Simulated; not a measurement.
## GaN (honeycomb multilayer): the gap up the ladder of methods

Wanted: a ladder of band gaps for GaN (honeycomb multilayer), cheapest first.

Main program and level: unnamed code; density functionals, hybrids and G0W0, plane waves, PAW.

## 1. The structure

The cell holds 6 atoms: 3 Ga and 3 N. Its edges and angles: a = 3.278 Å, b = 3.278 Å, c = 32.900 Å, α = 90.0°, β = 90.0°, γ = 120.0°. Regions: layer 1 (GaN-hc), 2 atoms (1 Ga and 1 N); layer 2 (GaN-hc), 2 atoms (1 Ga and 1 N); layer 3 (GaN-hc), 2 atoms (1 Ga and 1 N). Vacuum lies along c.

The structure was relaxed with PBE-D3(BJ). The runs that relaxed it are not among those shown. The Coulomb interaction is cut off across the vacuum.

## 2. PBE on the 6×6×1 mesh

Levels along a band path, at the cheap level, show where the edges lie and whether the meshes to come will hold them.

This step: DFT, PBE, plane waves, PAW; PAW set soft_1.

The input, input.yaml:

```yaml
crystal:
  lattice:
    - [3.2778388003, 0.0, 0.0]
    - [-1.6389194002, 2.8386916706, 0.0]
    - [0.0, 0.0, 32.9]
  atoms:
    - { symbol: Ga, position: [0.3333333333, 0.6666666667, 0.4276358944] }
    - { symbol: "N", position: [0.6666666667, 0.3333333333, 0.4261069584] }
    - { symbol: Ga, position: [0.6666666667, 0.3333333333, 0.5] }
    - { symbol: "N", position: [0.3333333333, 0.6666666667, 0.5] }
    - { symbol: Ga, position: [0.3333333333, 0.6666666667, 0.5723641056] }
    - { symbol: "N", position: [0.6666666667, 0.3333333333, 0.5738930416] }
  periodic: [true, true, false]
kpoints:
  mp_grid: { grid: [6, 6, 1] }
  band_path:
    path:
      - [0, 0, 0]
      - [0.5, 0, 0]
      - [0.3333333333333, 0.3333333333333, 0]
      - [0, 0, 0]
    npoints: 10
hamiltonian:
  xc: pbe
  pseudopotentials: { kind: paw, paw: { folder: soft_1 } }
scf:
  occupations: { method: fermi_dirac, width: 0.02 }
  n_extra_bands: 6
output:
  eigenvalues: true
  write_density: true
  write_potential: true
  elf: true
  volumetric_format: npy
```

Command:

```console
$ dft run input.yaml --threads 4 --pin off --max-ram 17510MiB --backend cpu --events-out ev --progress --plain --runs-dir out
```

Numbers of over 12 decimals in the logs are rounded to 6 here.

What it wrote:

```text
scf.n_extra_bands = 6 over 27 filled bands (N_el = 54.0): the run solves 33 bands
Engine: dft, aarch64-unknown-linux-gnu
Pseudopotentials: kind: paw
Pseudopotential: Ga, paw, valence charge 13, recommended cutoff 420 eV (normal), soft_1/Ga.paw
Pseudopotential: N, paw, valence charge 5, recommended cutoff 420 eV (normal), soft_1/N.paw
Functional definition: PBE
  parameter kappa = 0.804
  parameter beta = 0.066725
  exchange = pbe_x(kappa = kappa, mu = beta*pi^2/3)
  correlation = pbe_c(beta = beta)
Crystal: 6 atoms, lattice volume = 306.127 Å³
Basis set: ecut = 420 eV, 6085 PW (Γ)
Bands: 33, of which v1, the nominal top of the filled ones, is band 27 counted from 1 (26 counted from 0)
Symmetry: 12 space group operations
Space group: P-6m2 (ITA 187), of the structure as read, at distance tolerance 6.7e-5 Å
k-points: 7 of 36 (time reversal used)
Non-local potential: Ga, projectors of the file, l = 0: 2, l = 1: 2, l = 2: 3, l = 3: 1
Non-local potential: N, projectors of the file, l = 0: 2, l = 1: 2, l = 2: 1
PAW form: soft (Blöchl's): semilocal exchange-correlation on the pseudo side does not see the compensation charge
PAW one-centre angular grid: Ga, 590 points (default); XC on 64 Gauss nodes
PAW one-centre angular grid: N, 110 points (default); XC on 64 Gauss nodes
Initial density: superposition of atomic densities (neutral atoms: chi_scale 0, normalization atom)
Initial wavefunctions: pseudopotential atomic-orbital guess
Functional: x = pbe(κ = 0.804, μ = 0.219515), c = pbe(β = 0.066725)
SCF iter   1: F=—  HF=-12508.826839 eV  |F-HF|=—  |Δ(HF+E_count)|=         —  Δρ=8.07e-2  dr2=2.39e1  ethr=3.10e-3  ⟨swp⟩=11.9  Hψ=1488  notcnv=0
preconditioner: auto → Resta (q_TF=auto, 2.043 Å⁻¹)  ε∞=2.0  [insulator: Δε(μ)=3.663 eV  Ē_g=15.588 eV  σ=0.020 eV  W_gap=1.00  n_scr=20 (ndim 8)  ℏωp=15.6 eV  f_vac=0.725  D(μ)=0.00/eV (n_scr^D=0)  ε∞_Penn≈2.0  vacuum switching on, ρ_ref=1.8e-2 e/Å³]
SCF iter   2: F=—  HF=-12502.537295 eV  |F-HF|=—  |Δ(HF+E_count)|=    6.29e0  Δρ=3.53e-2  dr2=1.96e0  ethr=3.10e-3  ⟨swp⟩=4.4  Hψ=646  notcnv=0  defer=9
SCF iter   3: F=—  HF=-12502.097224 eV  |F-HF|=—  |Δ(HF+E_count)|=   4.40e-1  Δρ=1.30e-2  dr2=2.77e-1  ethr=3.10e-3  ⟨swp⟩=4.0  Hψ=593  notcnv=0  defer=9
SCF iter   4: F=—  HF=-12502.121436 eV  |F-HF|=—  |Δ(HF+E_count)|=   2.42e-2  Δρ=5.79e-3  dr2=7.19e-2  ethr=5.13e-4  ⟨swp⟩=4.1  Hψ=597  notcnv=0  defer=9
SCF iter   5: F=—  HF=-12502.087056 eV  |F-HF|=—  |Δ(HF+E_count)|=   3.44e-2  Δρ=1.01e-3  dr2=3.81e-3  ethr=1.33e-4  ⟨swp⟩=3.1  Hψ=526  notcnv=0  defer=9
SCF iter   6: F=—  HF=-12502.086238 eV  |F-HF|=—  |Δ(HF+E_count)|=   8.18e-4  Δρ=5.11e-4  dr2=5.92e-4  ethr=7.06e-6  ⟨swp⟩=3.0  Hψ=570  notcnv=0  defer=9
SCF iter   7: F=—  HF=-12502.086421 eV  |F-HF|=—  |Δ(HF+E_count)|=   1.83e-4  Δρ=1.31e-4  dr2=1.10e-4  ethr=1.10e-6  ⟨swp⟩=2.9  Hψ=458  notcnv=0  defer=9
SCF iter   8: F=—  HF=-12502.086446 eV  |F-HF|=—  |Δ(HF+E_count)|=   2.55e-5  Δρ=8.03e-5  dr2=1.97e-5  ethr=2.04e-7  ⟨swp⟩=3.3  Hψ=511  notcnv=0  defer=9
SCF iter   9: F=—  HF=-12502.086378 eV  |F-HF|=—  |Δ(HF+E_count)|=   6.82e-5  Δρ=2.37e-5  dr2=1.99e-6  ethr=3.65e-8  ⟨swp⟩=3.1  Hψ=496  notcnv=0  defer=9
SCF iter  10: F=—  HF=-12502.086378 eV  |F-HF|=—  |Δ(HF+E_count)|=   4.04e-7  Δρ=8.65e-6  dr2=2.01e-7  ethr=3.69e-9  ⟨swp⟩=2.7  Hψ=478  notcnv=0  defer=9
SCF iter  11: F=-12502.086378 eV  HF=-12502.086378 eV  |F-HF|=4.75e-9  |Δ(HF+E_count)|=   1.56e-7  Δρ=1.96e-6  dr2=1.11e-8  ethr=1.85e-10  ⟨swp⟩=17.3  Hψ=1366  notcnv=0
SCF 1 converged in 11 iterations: F = -12502.086378 eV  dr2 = 1.11e-8
[...]
NSCF: frozen V_eff on 31 k-points
WARN: The output density's exchange-correlation potential varies sharply where the density is thin. Do not read a vacuum level from v_tot or v_xc, or from such a field of the output density. On a cell that repeats whose density bears no net charge and no dipole along the vacuum's axis use v_es (v_loc + v_h of the components); under efield.dipole_correction with no amplitude use v_es + v_field, which holds any externa [...]
SCF converged after 11 iterations
Free energy (F): -12502.086378 eV
Harris-Foulkes:  -12502.086378 eV  (|F-HF|=4.75e-9)
Internal energy: -12502.086378 eV  (E = F + TS)
E sigma→0 (E₀):  -12502.086378 eV
Fermi energy:    -4.288025 eV
--- Per-component energies (eV) ---
  E_band       = -823.812777
  E_kinetic    = 719.214682
  E_local      = -172409.580701  (includes V_loc(G=0)·N_el)
  E_nonlocal   = -164.985674
  E_hartree    = 86363.587921
  E_xc         = -365.353916
  E_vxc        = -390.501017  (∫ρ·V_xc dr)
  E_paw        = -6372.046652  (= ΣΔE_a)
  E_vpaw       = -1305.142209  (= ΣTr[D̂ρ^β])
  E_aug_tail   = 0.002067  (compensation charges beyond the density's cutoff)
  E_ewald      = 79727.075894
  E_smearing   = -0.000000  (= −TS)
  E_closure    = -0.000000  (closes the sum)
  Σ components = -12502.086378   (vs F -12502.086378, Δ=0.00e0)
--- Band table (eV; the first three rows and the last of 7) ---
  k-point 0: bands = [... 23 lower, -5.9258, -5.9258, -5.6830, -5.6830, -3.3497, -2.0817, -1.8739 (-1.8739°), -0.3785 (-0.3866°), ... 2 higher]
  k-point 1: bands = [... 23 lower, -6.8019, -6.4008, -6.0645, -5.3360, -1.9416, -1.4191 (-1.4191°), -0.6801 (-0.6801°), 0.0790 (0.0742°), ... 2 higher]
  k-point 2: bands = [... 23 lower, -7.2204, -6.7776, -6.2454, -5.4157, -0.9350, -0.7084, -0.4763, 0.7150 (0.7150°), ... 2 higher]
  k-point 6: bands = [... 23 lower, -8.8638, -6.6031, -6.4638, -5.3248, 0.1149, 0.8729, 1.9863, 2.0098, ... 2 higher]
  ° read free of the cell's end (the report's vacuum.weakly_bound_levels)
```

Wall time 5.2 s (4 threads of Arm Neoverse V2, shared host); peak memory 0.61 GiB; 20 s of CPU time.

Reading the cycles: dr2 is the Hartree energy of the density residual (eV), the measure of convergence; HF is the Harris–Foulkes estimate of the energy, which meets the free energy F at convergence.

This step gave:

```yaml
filled_bands: 27
gap: 1.898 eV
valence_top_at: k = (0.133, 0.133, 0.000)
conduction_bottom_at: Γ
least_direct_gap: 2.333 eV
cell_height: 32.9 Å
thickness_between_outer_atoms: 4.862 Å
ionisation_potential_top_face: 5.248 eV
electron_affinity_top_face: 3.350 eV
```

The gap is indirect, with the least direct gap 0.44 eV higher.

## 3. PBE+SOC on the 6×6×1 mesh

Spin-orbit coupling can split or shift the edges; a non-collinear run measures by how much.

This step: DFT, PBE with spin-orbit coupling, plane waves, PAW; PAW set soft_1.

input.yaml, the sections that differ from step 2:

```yaml
kpoints:
  mp_grid: { grid: [6, 6, 1] }
  band_path:
    path:
      - [0.0, 0.0, 0.0]
      - [0.5, 0.0, 0.0]
      - [0.3333333333, 0.3333333333, 0.0]
      - [0.1333333333, 0.1333333333, 0.0]
    npoints: 1
hamiltonian:
  xc: pbe
  pseudopotentials: { kind: paw_fr, paw: { folder: soft_1 } }
scf:
  occupations: { method: fixed }
  n_extra_bands: 12
magnetization:
  noncollinear: true
  spin_orbit: true
# crystal, output: as in step 2
```

What it wrote:

```text
[...]
non-collinear run that drives no moment, with spin-orbit: no starting moment large enough to seed its density (crystal.atoms[].spin), no starting occupations that ask for one, no magnetisation constraint and no magnetic field, so the semilocal B_xc is pinned to zero
Crystal: 6 atoms, lattice volume = 306.127 Å³
Basis set: ecut = 420 eV, 6085 PW (Γ)
Bands: 66, of which v1, the nominal top of the filled ones, is band 54 counted from 1 (53 counted from 0)
Symmetry: 12 space group operations + 12 with time reversal
[...]
k-points: 7 of 36 (time reversal used)
Projection manifold: j_resolved (fully-relativistic pseudo-atomic orbitals)
[...]
site 2: m = (+0.0000, +0.0000, +0.0000) μB, |m| = 0.0000 μB  (R = 0.78 Å)
  site 3: m = (+0.0000, +0.0000, +0.0000) μB, |m| = 0.0000 μB  (R = 0.78 Å)
  site 4: m = (+0.0000, +0.0000, +0.0000) μB, |m| = 0.0000 μB  (R = 0.78 Å)
  site 5: m = (+0.0000, +0.0000, +0.0000) μB, |m| = 0.0000 μB  (R = 0.78 Å)
Free energy (F): -12502.326870 eV
[...]
Internal energy: -12502.326870 eV  (E = F + TS)
E sigma→0 (E₀):  -12502.326870 eV
Fermi energy:    -5.262272 eV
[...]
--- Band table (eV; the first three rows and the last of 7) ---
  k-point 0: bands = [... 50 lower, -5.6869, -5.6869, -5.6801, -5.6801, -3.3497, -3.3497, -2.0818, -2.0818, ... 8 higher]
  k-point 1: bands = [... 50 lower, -6.0651, -6.0651, -5.3363, -5.3363, -1.9419, -1.9419, -1.4194 (-1.4194°), -1.4194 (-1.4194°), ... 8 higher]
  k-point 2: bands = [... 50 lower, -6.2456, -6.2456, -5.4159, -5.4159, -0.9365, -0.9365, -0.7085, -0.7085, ... 8 higher]
  k-point 6: bands = [... 50 lower, -6.4676, -6.4605, -5.3279, -5.3220, 0.1117, 0.1134, 0.8694, 0.8739, ... 8 higher]
  ° read free of the cell's end (the report's vacuum.weakly_bound_levels)
[key lines of the parts left out:]
SCF converged after 11 iterations
Magnetization: |M| = 0.0000 μB,  M = (+0.0000, +0.0000, +0.0000) μB
```

It took 25 s on 4 threads; peak memory 1.8 GiB; 88 s of CPU time.

This step gave:

- gap: 1.897 eV
- valence top at: k = (0.133, 0.133, 0.000)
- conduction bottom at: Γ
- least direct gap: 2.330 eV
- cell height: 32.9 Å
- thickness between outer atoms: 4.862 Å
- ionisation potential (top face): 5.246 eV
- electron affinity (top face): 3.350 eV

The gap is that of PBE.

## 4. HSE06 on the 6×6×1 mesh

HSE06 mixes in a quarter of exact exchange at short range. Exchange couples all pairs of k points, which makes a full band path dear, so levels are read on the mesh and at chosen points.

This step: DFT, HSE06, plane waves, PAW; PAW set soft_1.

Changes to input.yaml since step 3:

```diff
@@ -23,15 +23,8 @@
 hamiltonian:
-  xc: pbe
-  pseudopotentials: { kind: paw_fr, paw: { folder: soft_1 } }
+  xc: hse06
+  pseudopotentials: { kind: paw, paw: { folder: soft_1 } }
 scf:
   occupations: { method: fixed }
-  n_extra_bands: 12
-magnetization:
-  noncollinear: true
-  spin_orbit: true
+  n_extra_bands: 6
 output:
   eigenvalues: true
-  write_density: true
-  write_potential: true
-  elf: true
-  volumetric_format: npy
```

What it wrote:

```text
[...]
davidson cushion auto → on  (no smearing: the cushion is to keep the highest requested band from converging to the state above it; pin scf.eigensolver.cushion to override)
Crystal: 6 atoms, lattice volume = 306.127 Å³
Basis set: ecut = 420 eV, 6085 PW (Γ)
Bands: 33, of which v1, the nominal top of the filled ones, is band 27 counted from 1 (26 counted from 0)
[... 1 set-up line as in the run before ...]
[...]
k-points: 7 of 36 (time reversal used)
[...]
k-point 0: bands = [... 23 lower, -6.6109, -6.6101, -6.3417, -6.3417, -2.7757, -1.5347, -1.0576, -0.1961, ... 2 higher]
  k-point 1: bands = [... 23 lower, -7.5521, -7.1137, -6.7438, -5.9823, -1.3837, -0.9000, 0.1442, 0.3839, ... 2 higher]
  k-point 2: bands = [... 23 lower, -7.9844, -7.4995, -6.9876, -6.1059, -0.3453, -0.0381, 0.1612, 1.4284, ... 2 higher]
  k-point 6: bands = [... 23 lower, -9.7423, -7.3564, -7.2555, -6.0242, 0.7772, 1.6106, 2.7599, 2.8164, ... 2 higher]
  the weakly bound empty levels are not read free of the cell's end (exact_exchange)
[key lines of the parts left out:]
Free energy (F): -12503.411808 eV
Fermi energy:    -5.933997 eV
```

Run time: 63 s. Hardware: 4 threads; peak memory 3.9 GiB.

This step gave:

| Item | Value |
| --- | --- |
| gap | 3.129 eV |
| valence top at | k = (0.133, 0.133, 0.000) |
| conduction bottom at | Γ |
| least direct gap | 3.566 eV |
| ionisation potential (top face) | 5.905 eV |
| electron affinity (top face) | 2.776 eV |

The gap stands +1.23 eV against PBE.

## 5. G0W0@PBE, 6×6×1 mesh, 364 empty bands, screening to 65 eV, PAW set soft_1 files

Now the one-shot GW correction: screening in the RPA, then the self-energy of the levels asked for. This step takes PAW set soft_1 files.

This step: G0W0 on PBE, plane waves, PAW; PAW set soft_1.

Changes to input.yaml since step 4:

```diff
@@ -15,11 +15,4 @@
   mp_grid: { grid: [6, 6, 1] }
-  band_path:
-    path:
-      - [0.0, 0.0, 0.0]
-      - [0.5, 0.0, 0.0]
-      - [0.3333333333, 0.3333333333, 0.0]
-      - [0.1333333333, 0.1333333333, 0.0]
-    npoints: 1
 hamiltonian:
-  xc: hse06
+  xc: pbe
   pseudopotentials: { kind: paw, paw: { folder: soft_1 } }
@@ -27,4 +20,8 @@
   occupations: { method: fixed }
-  n_extra_bands: 6
-output:
-  eigenvalues: true
+  convergence: { dr2_threshold: 1.0e-10 }
+gw:
+  n_empty_bands: 364
+  ecut_chi: 65.0
+  qp_bands: [v2, c2]
+  qp_kpoints: band_edges
+  screening: { model: contour_deformation }
```

What it wrote:

```text
[...]
Crystal: 6 atoms, lattice volume = 306.127 Å³
Basis set: ecut = 420 eV, 6085 PW (Γ)
Bands: 33, of which v1, the nominal top of the filled ones, is band 27 counted from 1 (26 counted from 0)
[... 1 set-up line as in the run before ...]
[...]
k-points: 7 of 36 (time reversal used)
[...]
1    29     -1.4191    -8.7027    -2.9870   -12.6765  0.7978    -0.4075    -0.4322  root
[...]
6    26     -6.4637   -20.8003     3.5022   -16.5971  0.7363    -7.1800    -7.1648  root
     6    27     -5.3247   -21.8515     3.2943   -18.0299  0.7487    -5.8579    -5.8520  root
     6    28      0.1149    -6.4006    -3.8576   -11.0637  0.7956     0.9361     0.9203  root
     6    29      0.8730    -7.5584    -3.9542   -12.5251  0.7687     1.9158     1.8855  root
[key lines of the parts left out:]
SCF converged after 14 iterations
Free energy (F): -12502.086378 eV
Fermi energy:    -5.262918 eV
```

The job ended after 2.4 min (4 threads; peak memory 3.4 GiB; 9 min of CPU time).

This step gave:

- bands summed: 391
- plane waves in the screening matrix: 367
- G0W0 gap on the mesh: 3.265 eV
- k of the valence top: 0.1667, 0.1667, 0
- k of the conduction bottom: 0, 0, 0
- starting gap on the mesh: 1.913 eV
- least direct G0W0 gap on the computed points: 3.781 eV

The gap on the mesh goes from 1.91 eV to 3.27 eV, a correction of +1.35 eV. Between the two edge states, bare exchange in place of the xc potential would open the gap by 7.63 eV, and correlation takes back 6.28 eV.

## 6. The ladder

Times are wall times on 4 threads of Arm Neoverse V2, shared host, good to a factor of about two. G0W0 rows are gaps on the mesh, lowered by the amount that the mesh misses the start's edges, a rough step that assumes the same correction there, and left as they are where G0W0 moved an edge. Each GW time includes its own self-consistent start, and the row with a band path holds that path's cost.

```
   level   mesh  empty bands, cutoff  gap (eV)  least direct gap (eV)     time
     PBE  6×6×1                    -      1.90                   2.33    5.2 s
 PBE+SOC  6×6×1                    -      1.90                   2.33     25 s
   HSE06  6×6×1                    -      3.13                   3.57     63 s
G0W0@PBE  6×6×1           364, 65 eV      3.25                      -  2.4 min
```

## 7. Outcome

```
PBE              : 1.90 eV
PBE+SOC          : 1.90 eV
HSE06            : 3.13 eV
G0W0@PBE         : 3.25 eV (391 bands)
how G0W0 is read : gap on the mesh, lowered by the amount that the mesh misses the start's edges, a rough step that assumes the same correction there
known limits     : not at the basis limit; coarse mesh for a sheet; no spin-orbit coupling
```

What this shows: The lowest rung within 0.25 eV of G0W0@PBE is HSE06 (3.13 eV). Of the functionals, HSE06 lies nearest G0W0@PBE (−0.12 eV), at 0.44 times its time. Spin-orbit coupling changes the PBE gap by −0.001 eV; only rows marked SOC hold it. Bands and cutoff are finite, so the gap is not at the basis limit. The miss can reach some tenths of an eV and take either sign; the mesh is an error of its own. The mesh in the plane is coarse for a sheet; gap and any exciton binding can still move on denser ones.

[Paths, hosts, dates, memory and timing lines, banners, echoed tables and standing remarks are left out of the program output.]

[Logs are printed without paths, hosts, clocks, repeated set-up lines and the standing remarks that a program may print on its own settings, such as how far it seeks lower states.]

[Runs of the session that timed out or met a known fault of the program may be left out.]

[Cells called generated may have been cut or substituted from an entry of the Crystallography Open Database or the Materials Project.]

[Hosts, paths, dates, database ids (printed as entryN), source tags and the programs' standing remarks are cut or masked in the printed files.]
